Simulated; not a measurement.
# MgBrF (1T monolayer (Janus)): band gap by G0W0 on LDA

Aim: the quasiparticle gap of MgBrF (1T monolayer (Janus)), starting from LDA.

Main program and level: unnamed code; LDA, then G0W0 on it, plane waves, PAW.

## (1) The structure

The cell holds 3 atoms: 1 Mg, 1 F and 1 Br. Its edges and angles: a = 3.414 Å, b = 3.414 Å, c = 28.000 Å, α = 90.0°, β = 90.0°, γ = 120.0°. Vacuum lies along c.

The structure was relaxed with LDA. The runs that relaxed it are not among those shown. The default PAW set here is soft_2. Its files were made with PBE. The Coulomb interaction is cut off across the vacuum.

## (2) Bands along the symmetry lines

Levels along a band path and on the mesh show where this functional puts the band edges.

This step: DFT, LDA, plane waves, PAW.

File input.yaml:

```yaml
crystal:
  lattice:
    - [3.4137877791, 0.0, 0.0]
    - [-1.7068938896, 2.9564269398, 0.0]
    - [0.0, 0.0, 28.0]
  atoms:
    - { symbol: Mg, position: [0.0, 0.0, 0.5146408325] }
    - { symbol: F, position: [0.3333333333, 0.6666666667, 0.5432973803] }
    - { symbol: Br, position: [0.6666666667, 0.3333333333, 0.4567026197] }
  periodic: [true, true, false]
kpoints:
  mp_grid: { grid: [6, 6, 1] }
  band_path:
    path:
      - [0, 0, 0]
      - [0.5, 0, 0]
      - [0.3333333333333, 0.3333333333333, 0]
      - [0, 0, 0]
    npoints: 10
hamiltonian:
  xc: lda
scf:
  occupations: { method: fermi_dirac, width: 0.02 }
  n_extra_bands: 5
output:
  eigenvalues: true
  write_density: true
  write_potential: true
  elf: true
  volumetric_format: npy
```

Run with:

```bash
$ dft run input.yaml --threads 4 --pin off --max-ram 13824MiB --backend cpu --events-out ev --progress --plain --runs-dir out
```

Numbers of over 12 decimals in the logs are rounded to 6 here.

The program printed:

```text
scf.n_extra_bands = 5 over 12 filled bands (N_el = 24.0): the run solves 17 bands
Engine: dft, aarch64-unknown-linux-gnu
Pseudopotentials: kind: paw
Pseudopotential: Mg, paw, valence charge 10, recommended cutoff 420 eV (normal), Mg.paw
Pseudopotential: F, paw, valence charge 7, recommended cutoff 420 eV (normal), F.paw
Pseudopotential: Br, paw, valence charge 7, recommended cutoff 420 eV (normal), Br.paw
Functional definition: SPW92
  exchange = slater_x
  correlation = pw_c
Crystal: 3 atoms, lattice volume = 282.593 Å³
Basis set: ecut = 420 eV, 5517 PW (Γ)
Bands: 17, of which v1, the nominal top of the filled ones, is band 12 counted from 1 (11 counted from 0)
Symmetry: 6 space group operations
Space group: P3m1 (ITA 156), of the structure as read, at distance tolerance 6.6e-5 Å
k-points: 7 of 36 (time reversal used)
Non-local potential: Mg, projectors of the file, l = 0: 3, l = 1: 2, l = 2: 1
Non-local potential: F, projectors of the file, l = 0: 2, l = 1: 2, l = 2: 1
Non-local potential: Br, projectors of the file, l = 0: 2, l = 1: 2, l = 2: 2
PAW form: soft (Blöchl's): semilocal exchange-correlation on the pseudo side does not see the compensation charge
PAW frozen core: Mg, regenerated for the run's functional, and the local potential with it (the file was generated under x = pbe(κ = 0.804, μ = 0.219515), c = pbe(β = 0.066725))
PAW frozen core: F, regenerated for the run's functional, and the local potential with it (the file was generated under x = pbe(κ = 0.804, μ = 0.219515), c = pbe(β = 0.066725))
PAW frozen core: Br, regenerated for the run's functional, and the local potential with it (the file was generated under x = pbe(κ = 0.804, μ = 0.219515), c = pbe(β = 0.066725))
PAW one-centre angular grid: Mg, 110 points (default); XC on 64 Gauss nodes
PAW one-centre angular grid: F, 110 points (default); XC on 64 Gauss nodes
PAW one-centre angular grid: Br, 110 points (default); XC on 64 Gauss nodes
Initial density: superposition of atomic densities (neutral atoms: chi_scale 0, normalization atom), corrected by the library's trained network
Initial wavefunctions: pseudopotential atomic-orbital guess
Functional: x = slater, c = lda
SCF iter   1: F=—  HF=-5393.281145 eV  |F-HF|=—  |Δ(HF+E_count)|=         —  Δρ=4.72e-3  dr2=5.14e-2  ethr=1.77e-3  ⟨swp⟩=12.7  Hψ=1032  notcnv=0
preconditioner: auto → none  [insulator: Δε(μ)=2.258 eV  Ē_g=11.846 eV  σ=0.020 eV  W_gap=1.00  n_scr=16 (ndim 8)  ℏωp=8.3 eV  f_vac=0.790  D(μ)=0.00/eV (n_scr^D=0)  ε∞_Penn≈1.5]
SCF iter   2: F=—  HF=-5393.265450 eV  |F-HF|=—  |Δ(HF+E_count)|=   1.57e-2  Δρ=2.33e-3  dr2=9.65e-3  ethr=2.14e-4  ⟨swp⟩=3.7  Hψ=317  notcnv=0  defer=7
SCF iter   3: F=—  HF=-5393.262896 eV  |F-HF|=—  |Δ(HF+E_count)|=   2.55e-3  Δρ=6.47e-4  dr2=1.20e-3  ethr=4.02e-5  ⟨swp⟩=3.1  Hψ=230  notcnv=0  defer=7
SCF iter   4: F=—  HF=-5393.262859 eV  |F-HF|=—  |Δ(HF+E_count)|=   3.67e-5  Δρ=3.12e-4  dr2=5.79e-4  ethr=5.00e-6  ⟨swp⟩=3.7  Hψ=262  notcnv=0  defer=7
SCF iter   5: F=—  HF=-5393.262776 eV  |F-HF|=—  |Δ(HF+E_count)|=   8.29e-5  Δρ=1.26e-4  dr2=2.09e-5  ethr=2.41e-6  ⟨swp⟩=2.7  Hψ=188  notcnv=0  defer=7
SCF iter   6: F=—  HF=-5393.262794 eV  |F-HF|=—  |Δ(HF+E_count)|=   1.82e-5  Δρ=2.56e-5  dr2=1.82e-6  ethr=8.70e-8  ⟨swp⟩=3.4  Hψ=252  notcnv=0  defer=7
iter 7 met the thresholds in force, and the SCF goes on: an eigenvalue changes by 17.50 meV, over its tolerance of 10.00 meV (output.eigenvalues, Limitations)
SCF iter   7: F=-5393.262800 eV  HF=-5393.262800 eV  |F-HF|=3.52e-7  |Δ(HF+E_count)|=   5.71e-6  Δρ=5.07e-6  dr2=3.86e-8  ethr=4.17e-10  ⟨swp⟩=12.7  Hψ=678  notcnv=0
SCF iter   8: F=-5393.262800 eV  HF=-5393.262800 eV  |F-HF|=5.90e-9  |Δ(HF+E_count)|=   3.66e-7  Δρ=1.73e-6  dr2=4.27e-9  ethr=1.61e-10  ⟨swp⟩=6.0  Hψ=522  notcnv=0
SCF 1 converged in 8 iterations: F = -5393.262800 eV  dr2 = 4.27e-9
  greatest PAW one-centre occupation: 1.000 electrons in one spin orbital (limit 2), on the Mg atom at site 0 (counted from 0), in its partial waves of l = 0
NSCF: frozen V_eff on 31 k-points
WARN: The output density's exchange-correlation potential varies sharply where the density is thin. Do not read a vacuum level from v_tot or v_xc, or from such a field of the output density. On a cell that repeats whose density bears no net charge and no dipole along the vacuum's axis use v_es (v_loc + v_h of the components); under efield.dipole_correction with no amplitude use v_es + v_field, which holds any externa [...]
SCF converged after 8 iterations
an eigenvalue changed by more than its tolerance at an iteration that met the thresholds in force, so the SCF went on 1 time: the last check found none over its tolerance
Free energy (F): -5393.262800 eV
Harris-Foulkes:  -5393.262800 eV  (|F-HF|=5.90e-9)
Internal energy: -5393.262800 eV  (E = F + TS)
E sigma→0 (E₀):  -5393.262800 eV
Fermi energy:    -4.467919 eV
--- Per-component energies (eV) ---
  E_band       = -659.188159
  E_kinetic    = 418.663457
  E_local      = -32307.597239  (includes V_loc(G=0)·N_el)
  E_nonlocal   = 243.959061
  E_hartree    = 15669.780099
  E_xc         = -369.810327
  E_vxc        = -245.515051  (∫ρ·V_xc dr)
  E_paw        = -2619.676731  (= ΣΔE_a)
  E_vpaw       = -108.260306  (= ΣTr[D̂ρ^β])
  E_aug_tail   = 0.002044  (compensation charges beyond the density's cutoff)
  E_ewald      = 13570.946594
  E_core_change = 0.470242  (= ΣΔE_core)
  E_smearing   = -0.000000  (= −TS)
  E_closure    = 0.000000  (closes the sum)
  Σ components = -5393.262800   (vs F -5393.262800, Δ=0.00e0)
--- Band table (eV; the first three rows and the last of 7) ---
  k-point 0: bands = [... 8 lower, -10.9397, -8.6637, -5.7323, -5.7323, -3.2174, -0.7768 (-0.8476°?), -0.1301, 0.4075, ... 1 higher]
  k-point 1: bands = [... 8 lower, -10.9925, -8.4123, -7.1386, -6.0261, -2.5925, -0.2894 (-0.3647°?), 0.3599, 0.8801, ... 1 higher]
  k-point 2: bands = [... 8 lower, -11.0068, -9.0085, -7.9740, -6.5309, -1.1729, 0.7185 (0.7180°), 1.0908, 1.4845, ... 1 higher]
  k-point 6: bands = [... 8 lower, -10.9360, -9.1460, -8.6031, -7.6205, 0.6557, 1.5370, 1.8099, 2.2826, ... 1 higher]
  ° read free of the cell's end (the report's vacuum.weakly_bound_levels)
  °? not known for the slab's own: over its row's bound_up_to_ev there, or no deeper under its free states than its continued_xc_part_ev in size
```

Run time: 3 s. Hardware: 4 threads of Arm Neoverse V1, shared host; peak memory 0.45 GiB; 11 s of CPU time.

Numbers from this step:

```
filled bands                    : 12
gap                             : 2.515 eV
valence top at                  : Γ
conduction bottom at            : Γ
least direct gap                : 2.515 eV
cell height                     : 28.00 Å
thickness between outer atoms   : 2.425 Å
ionisation potential (top face) : 4.921 eV
electron affinity (top face)    : 2.406 eV
```

Over mesh and path the gap is 2.515 eV, direct, at k = Γ. The program's warnings for this run: xc potential rough in thin density.

The electronic bands at the labelled points (eV, zero at the top of the highest nominally filled band):

```tsv
point	band 9	band 10	band 11	band 12	band 13	band 14	band 15	band 16
Γ	-5.21	-2.93	0.00	0.00	2.51	4.96	5.60	6.14
halfway	-5.28	-2.47	-2.43	-0.56	3.80	6.02	6.59	6.95
M	-5.38	-3.89	-2.02	-1.02	5.35	6.47	6.82	7.46
halfway	-5.28	-3.74	-1.96	-1.92	5.79	6.87	7.63	8.09
K	-5.20	-3.41	-2.87	-1.89	6.39	7.27	7.54	8.01
halfway	-5.25	-2.69	-2.35	-1.05	4.17	6.38	6.86	7.18
Γ	-5.21	-2.93	0.00	0.00	2.51	4.96	5.60	6.14
```

Valence density in the ca plane at fractional y = 0.000, with atoms of Mg within 0.2 Å of it. It is the smooth field of the valence electrons, not physical close to the nuclei.

Values in units of 1e0 e/Å³, 5 rows by 16 columns, each cell a mean:
```
0.0 0.0 0.0 0.0 0.0 0.0 0.0 0.1 2.2 4.4 0.0 0.0 0.0 0.0 0.0 0.0
0.0 0.0 0.0 0.0 0.0 0.0 0.1 0.3 0.2 0.1 0.1 0.0 0.0 0.0 0.0 0.0
0.0 0.0 0.0 0.0 0.0 0.0 0.2 0.5 0.2 0.2 0.1 0.0 0.0 0.0 0.0 0.0
0.0 0.0 0.0 0.0 0.0 0.0 0.1 0.3 0.2 0.2 0.1 0.0 0.0 0.0 0.0 0.0
0.0 0.0 0.0 0.0 0.0 0.0 0.0 0.1 3.9 8.0 0.0 0.0 0.0 0.0 0.0 0.0
```
Columns run along c (16.0 Å, from fractional 0.20 to 0.77 of the cell), rows up along a (3.4 Å). Atoms in or near the plane, at fractional coordinates: Mg at (0.51, 0.00).

ELF in the ca plane at fractional y = 0.000, with atoms of Mg within 0.2 Å of it. It is the smooth field of the valence electrons, not physical close to the nuclei.

Ten even steps from '0' (0.00) to '9' (0.85), each cell a mean:
```
00000000000000001102444000000000000000000000
00000000000001234421221000000000000000000000
00000000000013678873001331000000000000000000
00000000000136899985113553100000000000000000
00000000000136899985114653100000000000000000
00000000000025789985102442100000000000000000
00000000000002456651000111000000000000000000
00000000000000012211443000000000000000000000
00000000000000000003324100000000000000000000
```
Columns run along c (16.0 Å, from fractional 0.24 to 0.81 of the cell), rows up along a (3.4 Å). Atoms in or near the plane, at fractional coordinates: Mg at (0.51, 0.00).

## (3) G0W0 on the 6×6×1 mesh

G0W0 replaces the xc potential by a self-energy built once from the orbitals of the start. Levels are corrected in the window of bands that the input names, at points of the mesh.

This step: G0W0 on LDA, plane waves, PAW.

input.yaml, the sections that differ from step 2:

```yaml
kpoints:
  mp_grid: { grid: [6, 6, 1] }
scf:
  occupations: { method: fixed }
  convergence: { dr2_threshold: 1.0e-10 }
gw:
  n_empty_bands: 375
  ecut_chi: 70.0
  qp_bands: [v2, c2]
  qp_kpoints: band_edges
  screening: { model: contour_deformation }
# crystal, hamiltonian: as in step 2
# output: removed
```

The program printed:

```text
[...]
Crystal: 3 atoms, lattice volume = 282.593 Å³
Basis set: ecut = 420 eV, 5517 PW (Γ)
Bands: 16, of which v1, the nominal top of the filled ones, is band 12 counted from 1 (11 counted from 0)
Symmetry: 6 space group operations
[...]
k-points: 7 of 36 (time reversal used)
[...]
SCF iter   1: F=—  HF=-5393.282384 eV  |F-HF|=—  |Δ(HF+E_count)|=         —  Δρ=4.78e-3  dr2=5.69e-2  ethr=1.77e-3  ⟨swp⟩=7.1  Hψ=696  notcnv=0  defer=14
[...]
SCF iter  10: F=-5393.262800 eV  HF=-5393.262800 eV  |F-HF|=5.46e-12  |Δ(HF+E_count)|=  1.82e-12  Δρ=2.31e-8  dr2=1.28e-12  ethr=1.00e-12  ⟨swp⟩=14.9  Hψ=707  notcnv=0
SCF 1 converged in 10 iterations: F = -5393.262800 eV  dr2 = 1.28e-12
[...]
NSCF: frozen V_eff on 7 k-points
G₀W₀ screening: q 1/7
[... further progress lines ...]
SCF converged after 10 iterations
Free energy (F): -5393.262800 eV
[...]
Internal energy: -5393.262800 eV  (E = F + TS)
E sigma→0 (E₀):  -5393.262800 eV
Fermi energy:    -5.732340 eV
[...]
--- Band table (eV; the first three rows and the last of 7) ---
  k-point 0: bands = [... 8 lower, -10.9397, -8.6637, -5.7323, -5.7323, -3.2174, -0.7779, -0.1303, 0.4073]
  k-point 1: bands = [... 8 lower, -10.9925, -8.4123, -7.1387, -6.0262, -2.5925, -0.2905, 0.3597, 0.8799]
  k-point 2: bands = [... 8 lower, -11.0068, -9.0086, -7.9741, -6.5309, -1.1730, 0.7184 (0.7179°), 1.0900, 1.4842]
  k-point 6: bands = [... 8 lower, -10.9360, -9.1460, -8.6032, -7.6205, 0.6557, 1.5370, 1.8099, 2.2826]
  ° read free of the cell's end (the report's vacuum.weakly_bound_levels)
--- G₀W₀: contour deformation, 6 samples at zero and on the imaginary axis and 2 off it, 36 q-points, 375 empty bands' worth ---
  eigenvalues of the whole cell's RPA ε∞ on this k-mesh (on a slab, of 1 + 4πα/V) = 1.1146, 1.4062, 1.4062; static W/v taken at q = 0 is 0.804585
  gw.qp_kpoints: band_edges: 5 of 7 stored k-points solved, in 1 pass; an edge of the gap read off the rows below is read off those points alone
    valence top: of the k-points left out ik 4 came nearest to being solved in a further pass, in band 12 (counted from 1, as in the quasiparticle table): it holds the edge there only if its correction is more favourable than any solved in that band by at least 1.054 eV; those differ by 0.192 eV
    conduction bottom: of the k-points left out ik 4 came nearest to being solved in a further pass, in band 14 (counted from 1, as in the quasiparticle table): it holds the edge there only if its correction is more favourable than any solved in that band by at least 2.559 eV; those differ by 1.470 eV
    ik  band        ε_KS         Σx   Σc(E_QP)       V_xc       Z   E_QP_lin       E_QP  E_QP is
     0    11     -5.7323   -20.6420     1.7443   -17.4497  0.8258    -7.2042    -7.1803  root
     0    12     -5.7323   -20.6420     1.7443   -17.4497  0.8258    -7.2042    -7.1803  root
     0    13     -3.2174    -5.2326    -2.4043    -9.2778  0.8819    -1.5510    -1.5766  root
     0    14     -0.7779    -0.9543    -0.6842    -1.9757  0.9567    -0.4405    -0.4408  root
     1    11     -7.1387   -19.7515     1.9778   -16.2062  0.8154    -8.7423    -8.7062  root
     1    12     -6.0262   -20.4592     1.8017   -17.1725  0.8238    -7.5376    -7.5113  root
     1    13     -2.5925    -5.4862    -2.3753    -9.5447  0.8795    -0.8791    -0.9095  root
     1    14     -0.2905    -0.9618    -0.7011    -2.0124  0.9551     0.0591     0.0590  root
     2    11     -7.9741   -20.5987     2.3264   -16.5364  0.8128    -9.7578    -9.7099  root
     2    12     -6.5309   -20.2475     1.9220   -16.7794  0.8200    -8.1088    -8.0770  root
     2    13     -1.1730    -5.7634    -2.5341   -10.1188  0.8724     0.6904     0.6483  root
     2    14      0.7184    -5.4686    -2.8546    -9.9794  0.8650     2.4057     2.3746  root
     3    11     -7.7497   -20.1685     2.1497   -16.3163  0.8151    -9.4964    -9.4523  root
     3    12     -6.7526   -20.1832     1.9790   -16.6331  0.8183    -8.3577    -8.3237  root
     3    13     -0.3865    -6.4473    -3.0514   -11.4371  0.8588     1.6010     1.5519  root
     3    14      0.7342    -6.3900    -3.1082   -11.3051  0.8559     2.5807     2.5411  root
     5    11     -7.7477   -20.2565     2.1693   -16.3874  0.8148    -9.4916    -9.4475  root
     5    12     -7.5464   -19.8325     2.1770   -16.0153  0.8111    -9.2325    -9.1866  root
     5    13     -0.1599    -6.5765    -2.8527   -11.4080  0.8605     1.8753     1.8188  root
     5    14      0.9674    -5.4030    -2.8176   -10.0016  0.8610     2.7884     2.7485  root
```

Elapsed: 2.2 min, on 4 threads; peak memory 3.1 GiB; 8.3 min of CPU time.

This step gave:

```yaml
bands_summed: 387
plane_waves_in_the_screening_matrix: 381
q_points_in_the_mesh: 36
g0w0_gap_over_the_corrected_points: 5.604 eV
k_of_the_valence_top: 0, 0, 0
k_of_the_conduction_bottom: 0, 0, 0
starting_gap_on_the_mesh: 2.515 eV
z_at_the_valence_top: 0.8258
z_at_the_conduction_bottom: 0.8819
least_direct_g0w0_gap_over_the_corrected_points: 5.604 eV
```

Over 5 of 7 irreducible mesh points the G0W0 gap is 5.604 eV, direct, at k = Γ. The LDA gap of this run on the mesh is 2.515 eV. The two states that bound the G0W0 gap lie that far apart at the start, so the correction of the gap is 5.604 − 2.515 = +3.089 eV.

Labels follow the order of the start: v1 is the top filled band, c1 the lowest empty one; levels that stay degenerate share a row, the window can cut a multiplet, doubted levels are not marked in this list, bands outside the window were not corrected, and the list may be a part of the corrected levels. The levels before and after the correction (eV, zero at the valence-band top of each column):

```tsv
	conduction bottom	valence top
Kohn-Sham	2.51	0.00
G0W0	5.60	0.00
```

```tsv
	level	occupation	energy (eV)
Kohn-Sham	Γ v2-v1	2	0.000
Kohn-Sham	Γ c1	0	2.515
Kohn-Sham	Γ c2	0	4.954
G0W0	Γ v2-v1	2	0.000
G0W0	Γ c1	0	5.604
G0W0	Γ c2	0	6.739
```

The parts of the quasiparticle energy for the two states that bound the G0W0 gap, in eV on the run's own scale (QP = start + Σx + Σc − Vxc, with Σc at the quasiparticle energy):

```tsv
edge	k	band	start	Σx	Σc	Vxc	Z	QP
valence top	Γ	11	−5.732	−20.642	1.744	−17.450	0.826	−7.180
conduction bottom	Γ	13	−3.217	−5.233	−2.404	−9.278	0.882	−1.577
```

[end of part 1 of 2]

[Paths, hosts, dates, memory and timing lines, banners, echoed tables and standing remarks are left out of the program output.]

[Logs are printed without paths, hosts, clocks, repeated set-up lines and the standing remarks that a program may print on its own settings, such as how far it seeks lower states.]

[Runs of the session that timed out or met a known fault of the program may be left out.]

[Cells called generated may have been cut or substituted from an entry of the Crystallography Open Database or the Materials Project.]

[Hosts, paths, dates, database ids (printed as entryN), source tags and the programs' standing remarks are cut or masked in the printed files.]
